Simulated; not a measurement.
# Simulated STM of Ni(100)-(2x1)-Se, hollow site, part 2 of 2

Wanted: filled- and empty-state images of Ni(100)-(2x1)-Se, hollow site.

Plane-wave DFT, PBE-D3(BJ), built-in PAW (the session's first sound run).

So far, work function, upper face (eV): step 2 (relaxing the slab) 4.26.

**3. Images and spectra (continued)**

Band density in the ca plane at fractional y = 0.500, with atoms of Ni and Se within 0.2 Å of it.

Values in Å⁻³, 7 rows by 16 columns, each cell a mean:
```
0.0 0.1 0.1 0.0 0.0 0.1 0.0 0.0 0.0 0.0 0.0 0.0 0.0 0.0 0.0 0.0
0.0 0.5 2.1 0.0 0.0 1.7 0.3 0.0 0.0 0.0 0.0 0.0 0.0 0.0 0.0 0.0
0.0 0.1 0.3 0.0 0.0 0.3 0.1 0.0 0.0 0.0 0.0 0.0 0.0 0.0 0.0 0.0
0.0 0.0 0.0 0.0 0.0 0.0 0.0 0.0 0.0 0.0 0.0 0.0 0.0 0.0 0.0 0.0
0.0 0.3 0.9 0.0 0.0 0.9 0.1 0.0 0.0 0.0 0.0 0.0 0.0 0.0 0.0 0.0
0.0 0.4 1.5 0.0 0.0 1.5 0.2 0.0 0.0 0.0 0.0 0.0 0.0 0.0 0.0 0.0
0.0 0.0 0.0 0.0 0.0 0.0 0.0 0.0 0.0 0.0 0.0 0.0 0.0 0.0 0.0 0.0
```
Columns run along c (16.0 Å, from fractional 0.27 to 0.94 of the cell), rows up along a (5.0 Å). Atoms in or near the plane, at fractional coordinates: Ni at (0.35, 0.25), Ni at (0.35, 0.75), Ni at (0.50, 0.25), Ni at (0.50, 0.75), Se at (0.64, 0.25).

By hand: a state at energy E under a flat barrier decays with κ = 0.512 √(barrier in eV) Å⁻¹. For the window at +0.2 V the mean barrier is 4.25 − (+0.10) = 4.15 eV, so κ = 1.04 Å⁻¹ for states at the zone centre; the fit gives 1.18 Å⁻¹. It is larger, as for states with momentum along the surface, which decay faster.

Over the biases and setpoints the corrugation runs from 0.47 to 1.1 Å.

**4. The same run with other settings**

A run with a changed input: it repeats the earlier run that gave the images with kpoints.mp_grid.grid from [12, 24, 1] to [3, 6, 1]; its output block differs too.

input.yaml

```yaml
crystal:
  lattice:
    - [4.9780317396, 0.0, 0.0]
    - [0.0, 2.4890158698, 0.0]
    - [0.0, 0.0, 24.0390179078]
  atoms:
    - { symbol: Ni, position: [0.25, 0.5, 0.3535918161], spin: 0.7 }
    - { symbol: Ni, position: [0.75, 0.5, 0.3535918161], spin: 0.7 }
    - { symbol: Ni, position: [0.0, 0.0, 0.4268061216], spin: 0.7 }
    - { symbol: Ni, position: [0.5, 0.0, 0.4268061216], spin: 0.7 }
    - { symbol: Ni, position: [0.25, 0.5, 0.4980824861], spin: 0.7 }
    - { symbol: Ni, position: [0.75, 0.5, 0.4993211649], spin: 0.7 }
    - { symbol: Ni, position: [-0.0067588745, 0.0, 0.5713565569], spin: 0.7 }
    - { symbol: Ni, position: [0.5067588745, 0.0, 0.5713565569], spin: 0.7 }
    - { symbol: Se, position: [0.25, 0.5, 0.6379966402] }
magnetization:
  spin_polarized: true
kpoints:
  mp_grid: { grid: [3, 6, 1] }
hamiltonian:
  xc: pbe
  dispersion: d3bj
scf:
  occupations: { method: fermi_dirac, width: 0.05 }
  convergence: { dr2_threshold: 1.0e-09 }
  n_extra_bands: 20
efield:
  axis: 3
  dipole_correction: true
  ramp_position: 0.97
  ramp_width: 0.06
output:
  band_densities: [{ e_range: [-0.7, 0] }, { e_range: [0, 0.7] }]
  write_potential: true
  write_density: true
  volumetric_format: npy
```

Launch:

```sh
> dft run input.yaml --threads 4 --pin off --max-ram 6144MiB --backend cpu --events-out ev --progress --plain --runs-dir out
```

Run time: 37 s. Hardware: 4 threads of Arm Neoverse V1, shared host; peak memory 1.2 GiB; 2.4 min of CPU time.

```tsv
quantity	this run	earlier run	difference
work function, upper face (eV)	4.160	4.253	-0.093
work function, lower face (eV)	4.879	4.906	-0.027
dipole along the normal (e·Å)	0.04922	0.04469	0.0045
total moment (μB)	4.143	4.772	-0.63
decay constant at -0.7 V (Å⁻¹)	1.233	1.228	0.0053
decay constant at +0.7 V (Å⁻¹)	1.164	1.163	0.0013
```

What moves beyond 0.01 in its unit (for the dipole 0.5 % and 5e-5 e·Å): total moment (-0.629 μB), dipole along the normal (+0.00453 e·Å), work function, upper face (-0.0931 eV) and work function, lower face (-0.0269 eV).

The change shows in the results, which are not taken further.

**5. A changed input**

An input spoilt on purpose, to show how the run answers: it repeats the earlier run that gave the images with scf.occupations from method: fermi_dirac, width: 0.05 to method: fixed, and scf.max_iter set to 80; its output block differs too.

input.yaml, as its differences from that of step 4:

```diff
@@ -18,3 +18,3 @@
 kpoints:
-  mp_grid: { grid: [3, 6, 1] }
+  mp_grid: { grid: [12, 24, 1] }
 hamiltonian:
@@ -23,5 +23,6 @@
 scf:
-  occupations: { method: fermi_dirac, width: 0.05 }
+  occupations: { method: fixed }
   convergence: { dr2_threshold: 1.0e-09 }
   n_extra_bands: 20
+  max_iter: 80
 efield:
```

Run time: 0.06 s. Hardware: 4 threads; peak memory 0.08 GiB.

The program refused the input before any cycle.

The program's message: “Error: inconsistent input (scf.occupations.method, magnetization): a σ = 0 step fill (method: fixed, or a smearing width below the step floor) with no hard lock on the total moment puts the same N_el/ …”

The fault put into the input: fixed occupations, which need whole filled bands.

**6. Results**

```json
{"work function": "4.25 eV", "filled states, sample bias -0.2 V, setpoint the mean density at 2.5 Å": "corrugation 1.1 Å, highest over Se", "filled states, sample bias -0.2 V, setpoint the mean density at 4 Å": "corrugation 0.47 Å, highest 1.1 Å off the nearest upper atom (Se)", "filled states, sample bias -0.7 V, setpoint the mean density at 2.5 Å": "corrugation 1.1 Å, highest over Se", "filled states, sample bias -0.7 V, setpoint the mean density at 4 Å": "corrugation 0.50 Å, highest 1.2 Å off the nearest upper atom (Se)", "filled states, sample bias -1.5 V, setpoint the mean density at 2.5 Å": "corrugation 1.1 Å, highest over Se", "filled states, sample bias -1.5 V, setpoint the mean density at 4 Å": "corrugation 0.60 Å, highest over Se", "empty states, sample bias +0.2 V, setpoint the mean density at 4 Å": "corrugation 0.54 Å, highest over Se", "empty states, sample bias +0.7 V, setpoint the mean density at 4 Å": "corrugation 0.58 Å, highest over Se", "empty states, sample bias +1.5 V, setpoint the mean density at 4 Å": "corrugation 0.57 Å, highest over Se"}
```

The bright spots lie over Se or, by bias and height, over a site between the upper atoms in the filled states and over Se in the empty states, with corrugations from 0.47 to 1.1 Å. Between 3 and 5 Å the density falls as exp(−2κz) with κ from 1.10 to 1.26 Å⁻¹, so the current drops by a factor of 9.0 to 12 per ångström. A spin-polarised tip changes the corrugation; over all biases run the largest change is from 1.1 to 1.2 Å. The Tersoff-Hamann model takes an s-wave tip and leaves out forces between tip and sample. Images nearer than 3 Å are at the edge of what it can describe. The in-plane cell was held at the value typed in, not relaxed. The magnetic order is the one reached from the typed start; other orders were not compared. Spin-orbit coupling is left out.

[Logs are printed without paths, hosts, clocks, repeated set-up lines and the standing remarks that a program may print on its own settings, such as how far it seeks lower states.]

[Hosts, paths, dates, database ids (printed as entryN), source tags and the programs' standing remarks are cut or masked in the printed files.]
